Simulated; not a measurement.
# Calculated records

```cif
data_ws2
_symmetry_space_group_name_H-M 'P 1'
_symmetry_Int_Tables_number 1
_cell_length_a 3.1596
_cell_length_b 3.1596
_cell_length_c 29.5000
_cell_angle_alpha 90.000
_cell_angle_beta 90.000
_cell_angle_gamma 120.000
_cell_volume 255.04
loop_
_atom_site_label
_atom_site_type_symbol
_atom_site_fract_x
_atom_site_fract_y
_atom_site_fract_z
_atom_site_occupancy
W1 W 0.33333 0.66667 0.50000 1
S2 S 0.66667 0.33333 0.55343 1
S3 S 0.66667 0.33333 0.44657 1
_calc_subject 'WS2 (2H monolayer): band gap by G0W0 on HSE06'
_calc_method 'G0W0 on HSE06, plane waves, PAW (and 1 further level or step)'
_calc_program 'unnamed code'
_calc_settings_of_one_run 'cutoff 420 eV, 9×9×1 k-mesh, default PAW, empty bands 229, screening cutoff 54 eV, screening contour deformation, QP bands (v2, c2)'
_calc_cost '2 runs, 1.9 min in all on 1 × NVIDIA H100 80GB HBM3 (shared by 6 runs) with 3 threads of AMD EPYC 7R13 (Zen 3), shared host (the runs of this entry)'
_calc_notes 'In doubt: masses and optical values from hybrid runs of this build are listed as unsure (in some of the runs), which bears on the screening that GW takes from such a start. Values taken over the cell’s volume include its vacuum. The structure was relaxed with PBE-D3(BJ). Limits: coarse mesh for a sheet; no spin-orbit coupling. The differences hold parts that these runs do not separate: finite bands, cutoffs and mesh, points of the zone that were not corrected, the start of G0W0, spin-orbit coupling missing from it, static nuclei, no electron-hole attraction, a cell that is not a measured one, and what each experiment reads as the gap. How much each gives is not known from the steps shown.'
_calc_hse06_gap_over_mesh_and_listed_points '2.416 eV, direct, at k = (0.333, 0.333, 0.000)'
_calc_g0w0_hse06_gap_over_10_of_12_irreducible_mesh_points '2.995 eV, direct, at k = (0.333, 0.333, 0.000)'
_calc_gw_settings '9×9×1 mesh, 229 empty bands, screening to 54 eV'
_calc_known_limits 'finite bands, screening cutoff and k mesh; no spin-orbit coupling in G0W0'
```

```cif
data_wse2
_symmetry_space_group_name_H-M 'P 1'
_symmetry_Int_Tables_number 1
_cell_length_a 3.2850
_cell_length_b 3.2850
_cell_length_c 29.9000
_cell_angle_alpha 90.000
_cell_angle_beta 90.000
_cell_angle_gamma 120.000
_cell_volume 279.43
loop_
_atom_site_label
_atom_site_type_symbol
_atom_site_fract_x
_atom_site_fract_y
_atom_site_fract_z
_atom_site_occupancy
W1 W 0.33333 0.66667 0.50000 1
Se2 Se 0.66667 0.33333 0.55635 1
Se3 Se 0.66667 0.33333 0.44365 1
_calc_subject 'From HSE06 to G0W0: WSe2 (2H monolayer)'
_calc_method 'G0W0 on HSE06, plane waves, PAW (and 1 further level or step)'
_calc_program 'unnamed code'
_calc_settings_of_one_run 'cutoff 420 eV, 9×9×1 k-mesh, default PAW, empty bands 251, screening cutoff 54 eV, screening contour deformation, QP bands (v2, c2)'
_calc_cost '2 runs, 2.5 min in all on 1 × NVIDIA H100 80GB HBM3 (shared by 6 runs) with 3 threads of AMD EPYC 7R13 (Zen 3), shared host (the runs of this entry)'
_calc_notes 'In doubt: masses and optical values from hybrid runs of this build are listed as unsure (in some of the runs), which bears on the screening that GW takes from such a start. Values taken over the cell’s volume include its vacuum. The structure was relaxed with PBE-D3(BJ). Limits: coarse mesh for a sheet; no spin-orbit coupling. The differences hold parts that these runs do not separate: finite bands, cutoffs and mesh, points of the zone that were not corrected, the start of G0W0, spin-orbit coupling missing from it, static nuclei, no electron-hole attraction, a cell that is not a measured one, and what each experiment reads as the gap. How much each gives is not known from the steps shown.'
_calc_hse06_gap_over_mesh_and_listed_points '2.153 eV, direct, at k = (0.333, 0.333, 0.000)'
_calc_g0w0_hse06_gap_over_10_of_12_irreducible_mesh_points '2.652 eV, direct, at k = (0.333, 0.333, 0.000)'
_calc_gw_settings '9×9×1 mesh, 251 empty bands, screening to 54 eV'
_calc_known_limits 'finite bands, screening cutoff and k mesh; no spin-orbit coupling in G0W0'
```

[Paths, hosts, dates, memory and timing lines, banners, echoed tables and standing remarks are left out of the program output.]

[Logs are printed without paths, hosts, clocks, repeated set-up lines and the standing remarks that a program may print on its own settings, such as how far it seeks lower states.]

[Runs of the session that timed out or met a known fault of the program may be left out.]

[Cells called generated may have been cut or substituted from an entry of the Crystallography Open Database or the Materials Project.]

[Hosts, paths, dates, database ids (printed as entryN), source tags and the programs' standing remarks are cut or masked in the printed files.]
